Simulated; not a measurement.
# Site preference of Zn in place of Mg in MgF2(100) slab (72 atoms): runs compared

At which site of MgF2(100) slab (72 atoms) does Zn in place of Mg cost least, and what about the site decides it?

Computed with an electronic-structure code: Kohn-Sham DFT, LDA, PAW (set soft_2), plane waves.

## 1. The cell as built

The cell holds 72 atoms: 24 Mg and 48 F. Its edges and angles: a = 9.156 Å, b = 9.242 Å, c = 18.752 Å, α = 90.0°, β = 90.0°, γ = 90.0°. It derives from MgF2 (rutile). Rutile MgF2 (cell 4.621, 4.621, 3.052, 90, 90, 90), (100) slab of 2 repeat layers, 3 x 2 surface cells, 10 Å of vacuum; atoms within 2.77 Å of the bottom held; every coordinate displaced by a Gaussian of 0.07 Å. Vacuum lies along c.

Limits known from the start: The Brillouin zone is sampled at Γ only, in a cell whose shortest periodic width is 9 Å. 24 of the 72 atoms are held fixed where they were built.

## 2. The reference run

The reference is a single point at the end of the relaxation.

Every defect cell starts from the geometry of this run and is relaxed in the fixed cell.

Its input, with most atom lines left out:

```yaml
crystal:
  lattice:
    - [9.156, 0.0, 0.0]
    - [0.0, 9.242, 0.0]
    - [0.0, 0.0, 18.75217]
  atoms:
    - { symbol: Mg, position: [0.00838, 0.49837, 0.31221] }
    - { symbol: Mg, position: [0.16644, 0.24848, 0.43511] }
    - { symbol: F, position: [0.00612, 0.34844, 0.38659] }
    - { symbol: F, position: [0.003, 0.15523, 0.48437] }
    - { symbol: F, position: [0.16934, 0.09071, 0.35929] }
    - { symbol: F, position: [0.16111, 0.3941, 0.2686] }
    - { symbol: Mg, position: [0.0027, 0.49794, 0.55791] }
    [... atom lines 8 to 72 left out ...]
kpoints:
  mp_grid: { grid: [1, 1, 1] }
hamiltonian:
  xc: lda
scf:
  occupations: { method: gaussian, width: 0.025 }
output:
  forces: true
  populations: true
  dos:
    method: { smearing: { sigma: 0.1 } }
    de: 0.1
    projected: { site_lists: { F: [F], Mg: [Mg] } }
  eigenvalues: true
  write_density: true
  write_potential: true
  volumetric_format: npy
  elf: true
```

```
free energy per atom   : -1164.5992 eV/atom
r.m.s. force component : 0.6172 eV/Å
```

Filled and empty levels are parted by 4.89 eV at Γ alone; the mesh holds the band edges only if they fold onto it, so the gap at this level can be narrower or closed, and states at the surface or the caps may set it.

## 3. The runs

Each row is one run, on 4 threads of Arm Neoverse V1, shared host. The free energy is the program's total, comparable only between runs with the same functional, potentials and atoms.

```csv
run,atoms,outcome,"ionic steps, all passes",free energy (eV),time,host memory (GiB)
Single point at the start,72,converged,-,-83846.608,12 s,1.6
Relaxation,72,converged,4,-83851.144,38 s,1.6
Single point at the relaxed geometry,72,converged,-,-83851.144,21 s,1.7
"Zn on a site of Mg, site Mg20",72,converged,4,-85192.154,2.3 min,2.9
"Zn on a site of Mg, site Mg50",72,converged,4,-85191.955,2 min,2.9
"Zn on a site of Mg, site Mg43",72,converged,4,-85191.942,2.1 min,2.9
"Zn on a site of Mg, site Mg44",72,converged,4,-85192.156,2.3 min,2.9
"Zn on a site of Mg, site Mg31",72,converged,4,-85191.934,2.1 min,2.9
```

In some runs the program notes that the exchange-correlation potential is rough where the density is thin and starting moments were not kept.

The surroundings of site Mg44, the cheapest one, after relaxation, nearest first, numbered as they follow in the input and with coordinates relative to it.

```csv
atom,x,y,z,distance (Å),bonds,Fx,Fy,Fz (eV/Å)
Zn44,0.00,0.00,0.05,0.05,5,0.00,-0.04,0.03
F58,1.55,-0.58,0.98,1.92,2,-0.02,0.01,-0.01
F46,-1.55,-0.59,0.97,1.92,2,0.02,0.01,-0.01
F47,0.00,-1.35,-1.40,1.95,3,0.00,0.02,0.01
F45,-1.55,1.09,-0.80,2.06,3,-0.01,-0.01,0.00
F57,1.55,1.08,-0.82,2.06,3,0.01,-0.01,0.01
Mg56,3.06,0.02,-0.01,3.06,5,0.00,0.02,-0.02
Mg68,-3.06,0.02,-0.01,3.06,5,0.00,0.02,-0.02
F48,0.00,1.44,-3.09,3.41,3,0.00,0.00,0.01
Mg7,-1.53,-2.28,-2.24,3.54,6,0.01,0.00,0.00
```

The column of bonds counts only the pairs F-Mg within 2.58 Å, F-Zn within 2.38 Å; other neighbours, such as metal atoms beside each other in a compound, aren't counted, and periodic images can show an atom twice.

Atoms held fixed keep their forces.

## 4. The sites compared

All these cells hold the same atoms, so their energies can be compared with no chemical potential.

```csv
site,neighbours,mean distance (Å),atoms within 6 Å,energy over the best site (eV),before relaxation (eV),gain on relaxing (eV)
Mg44,F5,1.96,57,0.00,0.00,0.03
Mg20,F5,1.95,57,0.00,0.00,0.03
Mg50,F6,1.98,79,0.20,0.20,0.03
Mg43,F6,1.97,78,0.21,0.23,0.04
Mg31,F6,1.97,79,0.22,0.24,0.05
```

Neighbours are those of the relaxed host within 2.58 Å (F-Mg); other pairs aren't counted.

## 5. Outcome

The cheapest site is Mg44 (5 neighbours, F5); the dearest, Mg31 (6 neighbours, F6), costs 0.22 eV more. Mg20 lies within 0.02 eV of the cheapest, a tie at this tolerance. By coordination the energies over the best site are 0.00 eV with 5 neighbours and 0.20 to 0.22 eV with 6 neighbours. Relaxation gains 0.029 to 0.047 eV and leaves the best site the same.

**Limits.** Defects are neutral and interact with their images. The reference ran with gaussian smearing of 0.025 eV, but 5 of the 5 defect cells with fermi-dirac smearing of 0.025 eV, spin polarised. Held atoms near a site can't respond, which biases energies and gains. In the spin-polarised runs the search for a state of lower energy was switched off. Only 5 of the 24 Mg sites were tried; unless symmetry makes the others alike to these, a cheaper one may exist. 24 atoms were held in place, and force statistics include the forces on them.

The DFT runs together took 12 min of wall time.

[Logs are printed without paths, hosts, clocks, repeated set-up lines and the standing remarks that a program may print on its own settings, such as how far it seeks lower states.]

[Hosts, paths, dates, database ids (printed as entryN), source tags and the programs' standing remarks are cut or masked in the printed files.]
